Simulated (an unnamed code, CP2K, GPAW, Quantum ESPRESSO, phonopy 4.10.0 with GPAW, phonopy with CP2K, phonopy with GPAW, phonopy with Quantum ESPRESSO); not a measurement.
# TlSbS3 (Pm-3m): modes at Γ in several programs, part 3 of 3

Wanted: relaxed cell and Γ modes of TlSbS3 (Pm-3m), from more than one program.

Quantum ESPRESSO 7.5; DFT PBE, plane waves, GBRV ultrasoft pseudopotentials (first level; the others are named where they enter).

So far, highest optical zone-centre mode (no LO-TO term) (cm⁻¹): step 5 (from forces to phonons, Quantum ESPRESSO PBE (own cell)) 173; step 8 (force constants by phonopy, GPAW PBE (own cell)) 173; step 11 (force constants by phonopy, CP2K PBE DZVP-MOLOPT-SR-GTH) 184.

The structure was built from a prototype and need not be the compound's stable phase.

## Step 14: From forces to phonons, GPAW PBE dzp

Level of this step: DFT PBE, scalar-relativistic, numerical atomic orbitals (dzp), GPAW PAW setups (phonopy 4.10.0 with GPAW).

phonons.py reads:

```python
import numpy as np
import phonopy

ph = phonopy.load('phonopy_disp.yaml', produce_fc=False, is_nac=False)
f = np.load('forces.npy')
ph.forces = f - f.mean(axis=1, keepdims=True)
ph.produce_force_constants()
ph.symmetrize_force_constants()
ph.run_qpoints([[0, 0, 0]])
print('THz', np.round(ph.qpoints.frequencies[0], 3))
ph.set_irreps([0, 0, 0], degeneracy_tolerance=0.05)
ph.show_irreps()
```

Command:

```sh
> python phonons.py
```

Output:

```text
THz [-3.328 -3.328 -3.328 -1.319 -1.319 -1.319 -0.    -0.     0.     0.858
  0.858  0.858  6.002  6.002  6.002]

-------------------------------
  Irreducible representations
-------------------------------
q-point: [0. 0. 0.]
Point group: m-3m
Point group at q-point: m-3m

Original rotation matrices:

     1         2         3         4         5         6
 --------  --------  --------  --------  --------  --------
  1  0  0  -1  0  0   0 -1  0   0  1  0  -1  0  0   1  0  0
  0  1  0   0 -1  0   1  0  0  -1  0  0   0 -1  0   0  1  0
  0  0  1   0  0 -1   0  0  1   0  0 -1   0  0  1   0  0 -1

     7         8         9        10        11        12
 --------  --------  --------  --------  --------  --------
[...]
13        14        15        16        17        18
 --------  --------  --------  --------  --------  --------
[...]
37        38        39        40        41        42
[...]
43        44        45        46        47        48
[...]
Transformation matrix:

 1.000  0.000  0.000
 0.000  1.000  0.000
[...]
C2        sgd       C3        S6        C4        S4
[...]
C3        S6        C2        sgd       C3        S6
[...]
C4        S4        C3        S6        C4        S4
[...]
C3        S6        C2        sgd       C3        S6
 --------  --------  --------  --------  --------  --------
[...]
C2        sgd       C3        S6        C4        S4
 --------  --------  --------  --------  --------  --------
[...]
0  0 -1   0  0  1   0  0 -1   0  0  1   0  0 -1   0  0  1
  0 -1  0   0  1  0  -1  0  0   1  0  0   0  1  0   0 -1  0

Character table:

  1 (  -3.328): T1u
    ( 3,   0.0) ( 3, 180.0) ( 1,   0.0) ( 1, 180.0) ( 1, 180.0) ( 1,   0.0)
    ( 1,   0.0) ( 1, 180.0) ( 1, 180.0) ( 1,   0.0) ( 1, 180.0) ( 1,   0.0)
    ( 1, 180.0) ( 1,   0.0) ( 1, 180.0) ( 1,   0.0) ( 0,   0.0) ( 0,   0.0)
[...]
4 (  -1.319): T2u
[...]
7 (  -0.000): T1u
[...]
10 (   0.858): T1u
[...]
13 (   6.002): T1u
[...]
( 0,   0.0) ( 0,   0.0) ( 1, 180.0) ( 1,   0.0) ( 0,   0.0) ( 0,   0.0)
    ( 1, 180.0) ( 1,   0.0) ( 0,   0.0) ( 0,   0.0) ( 1,   0.0) ( 1, 180.0)
```

Numbers from this step:

- highest optical zone-centre mode (no LO-TO term): 200.2 cm⁻¹
- lowest optical zone-centre mode: -111 cm⁻¹

No LO-TO term; unit eigenvectors of the mass-weighted matrix. The modes at Γ (shares of kinetic energy by element, %) (negative means imaginary):

```tsv
mode	frequency (cm⁻¹)	symmetry	Tl %	Sb %	S %
1	-111.0	T1u	0	31	69
2	-111.0	T1u	0	31	69
3	-111.0	T1u	0	31	69
4	-44.0	T2u	0	0	100
5	-44.0	T2u	0	0	100
6	-44.0	T2u	0	0	100
7	0.0	T1u	48	29	23
8	0.0	T1u	48	29	23
9	0.0	T1u	48	29	23
10	28.6	T1u	51	30	18
11	28.6	T1u	52	30	18
12	28.6	T1u	52	30	18
13	200.2	T1u	0	10	90
14	200.2	T1u	0	10	90
15	200.2	T1u	0	10	90
```

The highest optical mode goes from 173 cm⁻¹ in the first level to 200 cm⁻¹ in the same cell.

## Step 15: Side by side: Quantum ESPRESSO PBE GBRV ultrasoft 40 (own cell) and GPAW PBE dzp

Numbers from this step:

```yaml
root_mean_square_difference: 33.58 cm⁻¹
largest_difference: 49.37 cm⁻¹
```

Optical modes, paired by symmetry label. Frequencies side by side, by row:

```tsv
q (reciprocal lattice)	mode	Quantum ESPRESSO PBE GBRV ultrasoft 40 (own cell) (cm⁻¹)	GPAW PBE dzp (cm⁻¹)
0 0 0	1	-103.1	-111
0 0 0	2	-103.1	-111
0 0 0	3	-103.1	-111
0 0 0	4	-79.92	-44
0 0 0	5	-79.92	-44
0 0 0	6	-79.92	-44
0 0 0	7	-20.76	28.61
0 0 0	8	-20.76	28.61
0 0 0	9	-20.76	28.61
0 0 0	13	173.4	200.2
0 0 0	14	173.4	200.2
0 0 0	15	173.4	200.2
```

The largest difference on the solved modes is 49.4 cm⁻¹, 28 % of the first level's highest frequency, on a mode that goes from 21i to 29 cm⁻¹.

## Step 16: All levels side by side

Results are set side by side.

Optical modes at the zone centre, no LO-TO term. Levels:

```tsv
level	volume (Å³/atom)	highest (cm⁻¹)	median (cm⁻¹)	lowest optical (cm⁻¹)	imaginary modes
Quantum ESPRESSO PBE GBRV ultrasoft 40 (own cell)	26.64	173.4	-50.3	-103.1	9
GPAW PBE 500 (own cell)	26.47	172.6	-49	-103.7	9
CP2K PBE DZVP-MOLOPT-SR-GTH 800	26.64	184.4	-45	-114.9	6
GPAW PBE dzp	26.64	200.2	-7.7	-111	6
```

The highest mode spans 172.6 to 200.2 cm⁻¹ over the rows.

## Step 17: Summary of results

- space group after relaxation: Pm-3m
- highest and lowest optical mode, Quantum ESPRESSO PBE GBRV ultrasoft 40 (own cell): 173 and -103 cm⁻¹
- highest and lowest optical mode, GPAW PBE 500 (own cell): 173 and -104 cm⁻¹
- highest and lowest optical mode, CP2K PBE DZVP-MOLOPT-SR-GTH 800: 184 and -115 cm⁻¹
- highest and lowest optical mode, GPAW PBE dzp: 200 and -111 cm⁻¹
- highest optical zone-centre mode (no LO-TO term) (first level): 173.4 cm⁻¹

With Quantum ESPRESSO PBE the optical modes of TlSbS3 at the zone centre run from 103i to 173 cm⁻¹, so the structure is a saddle point at this level. In the first level's cell, CP2K PBE DZVP-MOLOPT-SR-GTH 800 misses Quantum ESPRESSO PBE GBRV ultrasoft 40 by 11 %, and GPAW PBE dzp, the farthest, misses it by 19 % of its highest frequency (root mean square). Each in its own relaxed cell, GPAW PBE 500 misses Quantum ESPRESSO PBE GBRV ultrasoft 40 by 2.2 % of its highest frequency (root mean square). Of the further levels GPAW PBE 500 (own cell) and CP2K PBE DZVP-MOLOPT-SR-GTH 800 stand closest, 9.1 % apart by the same measure. Imaginary modes count as negative numbers here; near zero a small change of the force constants moves a frequency far, so these shares overstate differences in soft modes and another measure could rank the levels otherwise. The forces of GPAW PBE dzp don't sum to zero, a ripple of the grid, which takes part in the differences above. Every level has imaginary modes at the zone centre, so this structure is a saddle point. These are harmonic frequencies at zero temperature: anharmonic shifts and linewidths and thermal expansion are left out. Spin-orbit coupling is left out, which can matter for the heavy elements here. The functional closes or nearly closes the gap here, so the crystal was run with smearing as for a metal, whatever it is in nature. The structure is a hypothetical one, built on a prototype. The electrons are smeared by 0.0999611 and 0.1 eV in the forces, which acts like an electron temperature; in a metal or semimetal, modes can move by several per cent with it and with the k mesh.

Measured cost of this study's runs, whether or not they are used above (PBE, TlSbS3, 5 atoms), on shared hosts:

| program | run | k-mesh | cutoff | basis | supercell | hardware | wall time |
| --- | --- | --- | --- | --- | --- | --- | --- |
| unnamed code | SCF | 4×4×4 | 420 eV | – | – | 4 threads of Arm Neoverse V1 | 0.79 s |

[Host names and launcher messages were left out of these logs when they were recorded.]

[Logs are printed without paths, hosts, clocks, repeated set-up lines and the standing remarks that a program may print on its own settings, such as how far it seeks lower states.]

[Hosts, paths, dates, database ids (printed as entryN), source tags and the programs' standing remarks are cut or masked in the printed files.]
